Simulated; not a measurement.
# Simulated STM of Pt(110)-(3x1)-Tl surface alloy, part 3 of 3

What would an STM show on Pt(110)-(3x1)-Tl surface alloy at several biases?

Plane-wave DFT, LDA, built-in PAW (the session's first sound run).

So far, work function, upper face (eV): step 2 (relaxing the slab) 5.08.

## Step 3: Images and spectra (continued)

Level of this step: plane-wave DFT, LDA, built-in PAW; Tersoff-Hamann images.

Band density in the cb plane at fractional x = 0.000, with atoms of Pt and Tl within 0.2 Å of it.

Values in Å⁻³, 12 rows by 16 columns, each cell a mean:
```
0.00 0.04 0.12 0.06 0.06 0.10 0.02 0.10 0.07 0.01 0.00 0.00 0.00 0.00 0.00 0.00
0.00 0.00 0.01 0.01 0.01 0.01 0.00 0.02 0.01 0.00 0.00 0.00 0.00 0.00 0.00 0.00
0.00 0.01 0.04 0.01 0.01 0.03 0.00 0.00 0.00 0.00 0.00 0.00 0.00 0.00 0.00 0.00
0.00 0.03 0.13 0.05 0.03 0.08 0.02 0.00 0.00 0.01 0.00 0.00 0.00 0.00 0.00 0.00
0.00 0.03 0.11 0.04 0.02 0.07 0.01 0.00 0.00 0.01 0.00 0.00 0.00 0.00 0.00 0.00
0.00 0.00 0.02 0.00 0.00 0.01 0.00 0.00 0.00 0.00 0.00 0.00 0.00 0.00 0.00 0.00
0.00 0.01 0.03 0.01 0.01 0.03 0.00 0.04 0.02 0.00 0.00 0.00 0.00 0.00 0.00 0.00
0.00 0.05 0.15 0.08 0.09 0.15 0.03 0.12 0.09 0.01 0.00 0.00 0.00 0.00 0.00 0.00
0.00 0.04 0.12 0.05 0.06 0.10 0.02 0.08 0.08 0.01 0.00 0.00 0.00 0.00 0.00 0.00
0.00 0.01 0.02 0.00 0.00 0.01 0.00 0.01 0.01 0.00 0.00 0.00 0.00 0.00 0.00 0.00
0.00 0.01 0.04 0.01 0.01 0.03 0.00 0.03 0.02 0.00 0.00 0.00 0.00 0.00 0.00 0.00
0.00 0.06 0.15 0.07 0.10 0.14 0.03 0.11 0.10 0.01 0.00 0.00 0.00 0.00 0.00 0.00
```
Columns run along c (16.0 Å, from fractional 0.27 to 0.96 of the cell), rows up along b (8.3 Å). Atoms in or near the plane, at fractional coordinates: Pt at (0.37, 0.00), Pt at (0.37, 0.33), Pt at (0.37, 0.67), Pt at (0.49, 0.00), Pt at (0.49, 0.33), Pt at (0.49, 0.67), Pt at (0.60, 0.00), Pt at (0.60, 0.34), Tl at (0.63, 0.67).

Band density in the cb plane at fractional x = 0.000, with atoms of Pt and Tl within 0.2 Å of it.

Ten steps, logarithmic in the rise over the least value, from '0' (0.00 × 1e-1 Å⁻³) to '9' (9.17 × 1e-1 Å⁻³), each cell a mean:
```
00235788862378776326887753100000000000000000
00124677741256765214787542100000000000000000
00112344320023432112455321100000000000000000
00112222210011221001222211100000000000000000
00124455431024553210011222110000000000000000
01246777763146776421002222210000000000000000
01357999984268888642001122221000000000000000
01357999984268888642001122221000000000000000
01246788863146776431002222210000000000000000
01134555531024553210011222210000000000000000
00112222210011221001122111100000000000000000
00112233320023332102454321100000000000000000
00124677641246664214687532100000000000000000
00135788862368776325887653100000000000000000
00246788862378887426888753100000000000000000
00235788852367776315788753100000000000000000
00124566631145664213577532100000000000000000
00112333210012331001233211000000000000000000
00112222210012221001222211000000000000000000
00124566531135654112566432100000000000000000
00135788751267776314788753100000000000000000
00246888862378887426888753100000000000000000
```
Columns run along c (16.0 Å, from fractional 0.27 to 0.96 of the cell), rows up along b (8.3 Å). Atoms in or near the plane, at fractional coordinates: Pt at (0.37, 0.00), Pt at (0.37, 0.33), Pt at (0.37, 0.67), Pt at (0.49, 0.00), Pt at (0.49, 0.33), Pt at (0.49, 0.67), Pt at (0.60, 0.00), Pt at (0.60, 0.34), Tl at (0.63, 0.67).

Band density in the cb plane at fractional x = 0.000, with atoms of Pt and Tl within 0.2 Å of it.

Ten steps, logarithmic in the rise over the least value, from '0' (0.0 Å⁻³) to '9' (1.3 Å⁻³), each cell a mean:
```
00246899973378887337998763210000000000000000
00135777752257775325788643100000000000000000
00123455431134443113565432100000000000000000
00123333320012322111233222110000000000000000
00134566531124554311112222210000000000000000
01246888863157877531012323211000000000000000
01357999984268888642012222321000000000000000
01357999984268888642012222321000000000000000
01246888863257887531012323211000000000000000
00134566542135654321112222210000000000000000
00123333321012332111222222110000000000000000
00123444421123443113455432100000000000000000
00135777752257775225788642100000000000000000
00246899963378887337998753200000000000000000
01246899973378887337999864210000000000000000
00246888863368887325899863200000000000000000
00134677642256665214677642100000000000000000
00123444321123332102343321100000000000000000
00123333320023332101233221100000000000000000
00134666641246664213676542100000000000000000
00236888863368886325898863200000000000000000
01246899973378887337899864210000000000000000
```
Columns run along c (16.0 Å, from fractional 0.27 to 0.96 of the cell), rows up along b (8.3 Å). Atoms in or near the plane, at fractional coordinates: Pt at (0.37, 0.00), Pt at (0.37, 0.33), Pt at (0.37, 0.67), Pt at (0.49, 0.00), Pt at (0.49, 0.33), Pt at (0.49, 0.67), Pt at (0.60, 0.00), Pt at (0.60, 0.34), Tl at (0.63, 0.67).

By hand: a state at energy E under a flat barrier decays with κ = 0.512 √(barrier in eV) Å⁻¹. For the window at +0.2 V the mean barrier is 5.09 − (+0.10) = 4.99 eV, so κ = 1.14 Å⁻¹ for states at the zone centre; the fit gives 1.23 Å⁻¹. It is larger, as for states with momentum along the surface, which decay faster.

Over the biases and setpoints the corrugation runs from 0.24 to 1.3 Å.

## Step 4: The same run with other settings

A run with a changed input: it repeats the earlier run that gave the images with kpoints.mp_grid.grid from [16, 8, 1] to [4, 2, 1]; its output block differs too.

Contents of input.yaml:

```yaml
crystal:
  lattice:
    - [3.92, 0.0, 0.0]
    - [0.0, 8.3155757468, 0.0]
    - [0.0, 0.0, 22.9877171645]
  atoms:
    - { symbol: Pt, position: [0.0, 1.7e-09, 0.3697626841] }
    - { symbol: Pt, position: [0.0, 0.3333333317, 0.3697626841] }
    - { symbol: Pt, position: [0.0, 0.6666666667, 0.3697626841] }
    - { symbol: Pt, position: [0.5, 0.1666666667, 0.4300526764] }
    - { symbol: Pt, position: [0.5, 0.5000000017, 0.4300526764] }
    - { symbol: Pt, position: [0.5, 0.8333333317, 0.4300526764] }
    - { symbol: Pt, position: [0.0, 0.0007538682, 0.4861432223] }
    - { symbol: Pt, position: [0.0, 0.3325794651, 0.4861432223] }
    - { symbol: Pt, position: [0.0, 0.6666666667, 0.4915772517] }
    - { symbol: Pt, position: [0.5, 0.1666666667, 0.5525651223] }
    - { symbol: Pt, position: [0.5, 0.503180632, 0.5515804801] }
    - { symbol: Pt, position: [0.5, 0.8301527013, 0.5515804801] }
    - { symbol: Pt, position: [0.0, -0.0020107682, 0.6008016664] }
    - { symbol: Pt, position: [0.0, 0.3353441015, 0.6008016664] }
    - { symbol: Tl, position: [0.0, 0.6666666667, 0.6263466873] }
kpoints:
  mp_grid: { grid: [4, 2, 1] }
hamiltonian:
  xc: lda
scf:
  occupations: { method: fermi_dirac, width: 0.05 }
  convergence: { dr2_threshold: 1.0e-09 }
  n_extra_bands: 30
efield:
  axis: 3
  dipole_correction: true
  ramp_position: 0.97
  ramp_width: 0.06
output:
  band_densities: [{ e_range: [-0.7, 0] }, { e_range: [0, 0.7] }]
  write_potential: true
  write_density: true
  volumetric_format: npy
```

Launch:

```console
$ dft run input.yaml --threads 4 --pin off --max-ram 6144MiB --backend cpu --events-out ev --progress --plain --runs-dir out
```

Numbers of over 12 decimals in the logs are rounded to 6 here.

The program printed:

```text
[...]
Crystal: 15 atoms, lattice volume = 749.332 Å³
Basis set: ecut = 420 eV, 14683 PW (Γ)
Bands: 163, of which v1, the nominal top of the filled ones, is band 133 counted from 1 (132 counted from 0)
Symmetry: 4 space group operations
[...]
k-points: 6 of 8
[...]
SCF iter   1: F=—  HF=-182568.192593 eV  |F-HF|=—  |Δ(HF+E_count)|=         —  Δρ=9.30e-3  dr2=4.34e0  ethr=1.77e-3  p=0.064 e·Å  D=1.55e-2 V/Å  ΔV_dip=-0.36 eV  dr2_dipole=9.80e-1  V_vac-E_F(+/−)=4.89/5.24 eV  ⟨swp⟩=7.7  Hψ=4151  notcnv=0  defer=46
[...]
SCF iter  14: F=-182568.040832 eV  HF=-182568.040832 eV  |F-HF|=1.40e-9  |Δ(HF+E_count)|=   1.67e-8  Δρ=2.62e-7  dr2=8.78e-10  ethr=1.00e-12  p=0.097 e·Å  D=2.35e-2 V/Å  ΔV_dip=-0.54 eV  dr2_dipole=9.33e-12  V_vac-E_F(+/−)=5.07/5.61 eV  ⟨swp⟩=15.8  Hψ=4468  notcnv=0
SCF 1 converged in 14 iterations: F = -182568.040832 eV  dr2 = 8.78e-10
[...]
SCF converged after 14 iterations
Free energy (F): -182568.040832 eV
[...]
Internal energy: -182567.860998 eV  (E = F + TS)
E sigma→0 (E₀):  -182567.950915 eV
Entropy (-TS):   -0.179834 eV (-11.989 meV/atom)
Fermi energy:    3.163296 eV
Dipole field:    D = 0.023452 V/Å  (p = 0.097118 e·Å, saw-weighted, corrected)
Work function:   Φ+ = 5.0736 eV   Φ− = 5.6128 eV
[...]
--- Band table (eV; the first three rows and the last of 6) ---
  k-point 0: bands = [... 129 lower, 2.8681, 2.9139, 2.9797, 3.1697, 3.3212, 3.3951, 3.4177, 3.6486, ... 26 higher]
  k-point 1: bands = [... 129 lower, 3.0037, 3.0440, 3.2068, 3.2277, 3.2462, 3.3550, 3.7032, 3.7449, ... 26 higher]
  k-point 2: bands = [... 129 lower, 2.8031, 2.9290, 3.0255, 3.0577, 3.2148, 3.2581, 3.3226, 3.4658, ... 26 higher]
  k-point 5: bands = [... 129 lower, 2.9975, 3.0292, 3.2384, 3.2467, 3.3044, 3.4250, 3.5380, 3.9543, ... 26 higher]
--- Band densities, each state counted as filled ---
  window                                       electrons  max residual (eV)  cut levels
  e_range: [-0.7, 0]                           18.250000             2.3e-6           0
  e_range: [0, 0.7]                            10.500000             3.7e-4           0
```

The job ended after 19 s (4 threads of AMD EPYC 7R13 (Zen 3), shared host; peak memory 2.3 GiB; 71 s of CPU time).

```
                                      quantity  this run  earlier run  difference
                work function, upper face (eV)     5.074        5.092      -0.019
                work function, lower face (eV)     5.613        5.677      -0.064
                 dipole along the normal (e·Å)   0.09712       0.1052     -0.0081
                decay constant at -0.7 V (Å⁻¹)     1.250        1.247      0.0034
corrugation at -0.7 V, setpoint from 2.5 Å (Å)     1.197        1.227      -0.030
                decay constant at +0.7 V (Å⁻¹)     1.235        1.223       0.013
corrugation at +0.7 V, setpoint from 2.5 Å (Å)    0.7623       0.6360        0.13
```

What moves beyond 0.01 in its unit (for the dipole 0.5 % and 5e-5 e·Å, for corrugations under 0.1 Å a tenth of their size): dipole along the normal (-0.00813 e·Å), corrugation at +0.7 V, setpoint from 2.5 Å (+0.126 Å), work function, lower face (-0.064 eV), corrugation at -0.7 V, setpoint from 2.5 Å (-0.0296 Å) and work function, upper face (-0.0188 eV), among others.

The change shows in the results, which are not taken further.

## Step 5: A changed input: basis.ecutrho_ratio = 4 and basis.xc_grid = 1

Another changed input: it repeats the earlier run that gave the images with basis.ecutrho_ratio to 4 and basis.xc_grid to 1; its output block differs too.

input.yaml: that of step 4 with these lines changed.

```diff
@@ -22,3 +22,3 @@
 kpoints:
-  mp_grid: { grid: [4, 2, 1] }
+  mp_grid: { grid: [16, 8, 1] }
 hamiltonian:
@@ -39 +39,4 @@
   volumetric_format: npy
+basis:
+  ecutrho_ratio: 4
+  xc_grid: 1
```

The program printed:

```text
[...]
Crystal: 15 atoms, lattice volume = 749.332 Å³
Basis set: ecut = 420 eV, 14683 PW (Γ)
Bands: 163, of which v1, the nominal top of the filled ones, is band 133 counted from 1 (132 counted from 0)
Symmetry: 4 space group operations
[...]
k-points: 45 of 128
[...]
SCF iter   1: F=—  HF=-182568.047294 eV  |F-HF|=—  |Δ(HF+E_count)|=         —  Δρ=9.66e-3  dr2=5.34e0  ethr=1.77e-3  p=0.064 e·Å  D=1.55e-2 V/Å  ΔV_dip=-0.36 eV  dr2_dipole=1.23e0  V_vac-E_F(+/−)=4.89/5.25 eV  ⟨swp⟩=7.9  Hψ=31146  notcnv=0  defer=427
[...]
SCF iter  15: F=-182567.870823 eV  HF=-182567.870823 eV  |F-HF|=1.16e-10  |Δ(HF+E_count)|=   1.57e-9  Δρ=2.01e-7  dr2=6.71e-10  ethr=1.00e-12  p=0.105 e·Å  D=2.54e-2 V/Å  ΔV_dip=-0.58 eV  dr2_dipole=1.08e-11  V_vac-E_F(+/−)=5.09/5.68 eV  ⟨swp⟩=16.0  Hψ=24922  notcnv=0
SCF 1 converged in 15 iterations: F = -182567.870823 eV  dr2 = 6.71e-10
[...]
SCF converged after 15 iterations
Free energy (F): -182567.870823 eV
[...]
Internal energy: -182567.672728 eV  (E = F + TS)
E sigma→0 (E₀):  -182567.771776 eV
Entropy (-TS):   -0.198095 eV (-13.206 meV/atom)
Fermi energy:    3.132297 eV
Dipole field:    D = 0.025416 V/Å  (p = 0.105248 e·Å, saw-weighted, corrected)
Work function:   Φ+ = 5.0925 eV   Φ− = 5.6767 eV
[...]
--- Band table (eV; the first three rows and the last of 45) ---
  k-point 0: bands = [... 129 lower, 2.8376, 2.8897, 2.9572, 3.1252, 3.2994, 3.3819, 3.4036, 3.6041, ... 26 higher]
  k-point 1: bands = [... 129 lower, 2.8885, 2.9909, 3.1570, 3.2461, 3.2611, 3.3437, 3.4044, 3.6286, ... 26 higher]
  k-point 2: bands = [... 129 lower, 2.9722, 3.0550, 3.1578, 3.2662, 3.2993, 3.4544, 3.5462, 3.6365, ... 26 higher]
  k-point 44: bands = [... 129 lower, 2.9723, 3.0074, 3.2083, 3.2241, 3.2778, 3.3949, 3.5220, 3.9358, ... 26 higher]
--- Band densities, each state counted as filled ---
  window                                       electrons  max residual (eV)  cut levels
  e_range: [-0.7, 0]                           18.875000             4.0e-6           0
  e_range: [0, 0.7]                             9.828125             4.9e-4           0
```

It took 2.7 min on 4 threads; peak memory 4.8 GiB.

Tip height over the top atom over a1 and a2. Constant current at the density 3.370e-04 e/Å^3, sample bias -0.7 V.

Values in Å, 12 rows by 16 columns, each cell a mean:
```
2.51 2.50 2.47 2.41 2.33 2.25 2.15 2.08 2.06 2.10 2.19 2.28 2.37 2.44 2.48 2.51
2.66 2.64 2.60 2.54 2.46 2.36 2.26 2.17 2.15 2.20 2.30 2.40 2.50 2.57 2.62 2.65
2.86 2.84 2.80 2.74 2.66 2.57 2.46 2.38 2.36 2.41 2.51 2.61 2.70 2.77 2.82 2.85
2.96 2.94 2.91 2.85 2.78 2.69 2.59 2.51 2.49 2.54 2.63 2.72 2.81 2.88 2.93 2.95
2.93 2.92 2.88 2.82 2.74 2.65 2.55 2.47 2.45 2.50 2.59 2.69 2.78 2.85 2.90 2.92
2.78 2.77 2.73 2.67 2.59 2.49 2.38 2.30 2.28 2.33 2.43 2.53 2.62 2.70 2.75 2.78
2.59 2.57 2.54 2.47 2.40 2.30 2.20 2.12 2.10 2.15 2.24 2.34 2.43 2.50 2.55 2.58
2.47 2.46 2.43 2.37 2.30 2.22 2.12 2.05 2.03 2.08 2.16 2.25 2.33 2.40 2.44 2.47
2.36 2.34 2.31 2.26 2.19 2.11 2.01 1.94 1.92 1.96 2.05 2.14 2.22 2.28 2.32 2.35
2.25 2.23 2.20 2.14 2.07 1.98 1.88 1.80 1.78 1.83 1.92 2.01 2.10 2.17 2.21 2.24
2.28 2.27 2.24 2.18 2.11 2.02 1.92 1.85 1.83 1.87 1.97 2.06 2.14 2.21 2.25 2.28
2.40 2.39 2.36 2.31 2.24 2.16 2.06 1.99 1.97 2.02 2.10 2.19 2.27 2.33 2.37 2.40
```
Columns: a1 from 0 to 0.963; rows upwards: a2 from 0 to 0.967.

Tip height over the top atom over a1 and a2. Constant current at the density 2.614e-04 e/Å^3, sample bias +0.7 V.

Values in Å, 12 rows by 16 columns, each cell a mean:
```
2.61 2.60 2.57 2.53 2.47 2.41 2.35 2.31 2.30 2.32 2.37 2.43 2.49 2.55 2.58 2.60
2.56 2.54 2.51 2.46 2.39 2.32 2.25 2.20 2.18 2.21 2.28 2.35 2.42 2.48 2.52 2.55
2.65 2.63 2.59 2.53 2.45 2.35 2.24 2.17 2.14 2.19 2.29 2.39 2.48 2.56 2.61 2.64
2.75 2.73 2.69 2.63 2.54 2.44 2.31 2.22 2.19 2.25 2.37 2.48 2.58 2.66 2.71 2.74
2.72 2.70 2.66 2.60 2.51 2.41 2.29 2.20 2.17 2.23 2.34 2.45 2.55 2.63 2.68 2.71
2.59 2.58 2.54 2.48 2.41 2.32 2.23 2.16 2.14 2.18 2.26 2.35 2.44 2.51 2.56 2.59
2.57 2.56 2.53 2.48 2.42 2.35 2.29 2.24 2.23 2.26 2.31 2.38 2.44 2.50 2.54 2.56
2.63 2.62 2.60 2.55 2.50 2.44 2.38 2.34 2.33 2.35 2.40 2.46 2.52 2.57 2.61 2.63
2.64 2.63 2.60 2.56 2.51 2.45 2.40 2.36 2.35 2.37 2.42 2.47 2.53 2.58 2.61 2.63
2.60 2.59 2.56 2.52 2.47 2.42 2.37 2.34 2.33 2.35 2.39 2.44 2.49 2.54 2.57 2.59
2.61 2.60 2.58 2.54 2.49 2.43 2.38 2.35 2.34 2.36 2.40 2.45 2.51 2.56 2.59 2.61
2.65 2.63 2.61 2.57 2.51 2.46 2.40 2.36 2.35 2.38 2.42 2.48 2.54 2.59 2.62 2.64
```
Columns: a1 from 0 to 0.963; rows upwards: a2 from 0 to 0.967.

```
                                      quantity  this run  earlier run  difference
                work function, upper face (eV)     5.092        5.092    -4.9e-12
                work function, lower face (eV)     5.677        5.677     4.8e-12
                 dipole along the normal (e·Å)    0.1052       0.1052     1.7e-12
                decay constant at -0.7 V (Å⁻¹)     1.247        1.247     7.0e-13
corrugation at -0.7 V, setpoint from 2.5 Å (Å)     1.227        1.227     2.9e-13
                decay constant at +0.7 V (Å⁻¹)     1.223        1.223     -1.8e-6
corrugation at +0.7 V, setpoint from 2.5 Å (Å)    0.6360       0.6360     -4.5e-7
```

Nothing in the table moves by 0.01 in its unit (for the dipole 0.5 % and 5e-5 e·Å).

## Step 6: Summary of results

| Quantity | Value |
| --- | --- |
| work function | 5.09 eV |
| filled states, sample bias -0.2 V, setpoint the mean density at 2.5 Å | corrugation 1.3 Å, highest over Tl |
| filled states, sample bias -0.2 V, setpoint the mean density at 4 Å | corrugation 0.89 Å, highest over Tl |
| filled states, sample bias -0.7 V, setpoint the mean density at 2.5 Å | corrugation 1.2 Å, highest over Tl |
| filled states, sample bias -0.7 V, setpoint the mean density at 4 Å | corrugation 0.87 Å, highest over Tl |
| filled states, sample bias -1.5 V, setpoint the mean density at 2.5 Å | corrugation 1.1 Å, highest over Tl |
| filled states, sample bias -1.5 V, setpoint the mean density at 4 Å | corrugation 0.78 Å, highest over Tl |
| empty states, sample bias +0.2 V, setpoint the mean density at 2.5 Å | corrugation 0.56 Å, highest over Tl |
| empty states, sample bias +0.2 V, setpoint the mean density at 4 Å | corrugation 0.24 Å, highest over Pt |
| empty states, sample bias +0.7 V, setpoint the mean density at 2.5 Å | corrugation 0.64 Å, highest over Tl |
| empty states, sample bias +0.7 V, setpoint the mean density at 4 Å | corrugation 0.32 Å, highest 1.3 Å off the nearest upper atom (Pt) |
| empty states, sample bias +1.5 V, setpoint the mean density at 2.5 Å | corrugation 1.1 Å, highest over Tl |
| empty states, sample bias +1.5 V, setpoint the mean density at 4 Å | corrugation 0.74 Å, highest over Tl |

The bright spots lie over Tl in the filled states and over Tl or, by bias and height, over Pt or, by bias and height, over a site between the upper atoms in the empty states, with corrugations from 0.24 to 1.3 Å. Between 3 and 5 Å the density falls as exp(−2κz) with κ from 1.11 to 1.27 Å⁻¹, so the current drops by a factor of 9.1 to 13 per ångström. The Tersoff-Hamann model takes an s-wave tip and leaves out forces between tip and sample. Images nearer than 3 Å are at the edge of what it can describe. The in-plane cell was held at the value typed in, not relaxed. Spin-orbit coupling is left out, which matters for the bands of elements this heavy.

[Logs are printed without paths, hosts, clocks, repeated set-up lines and the standing remarks that a program may print on its own settings, such as how far it seeks lower states.]

[Hosts, paths, dates, database ids (printed as entryN), source tags and the programs' standing remarks are cut or masked in the printed files.]
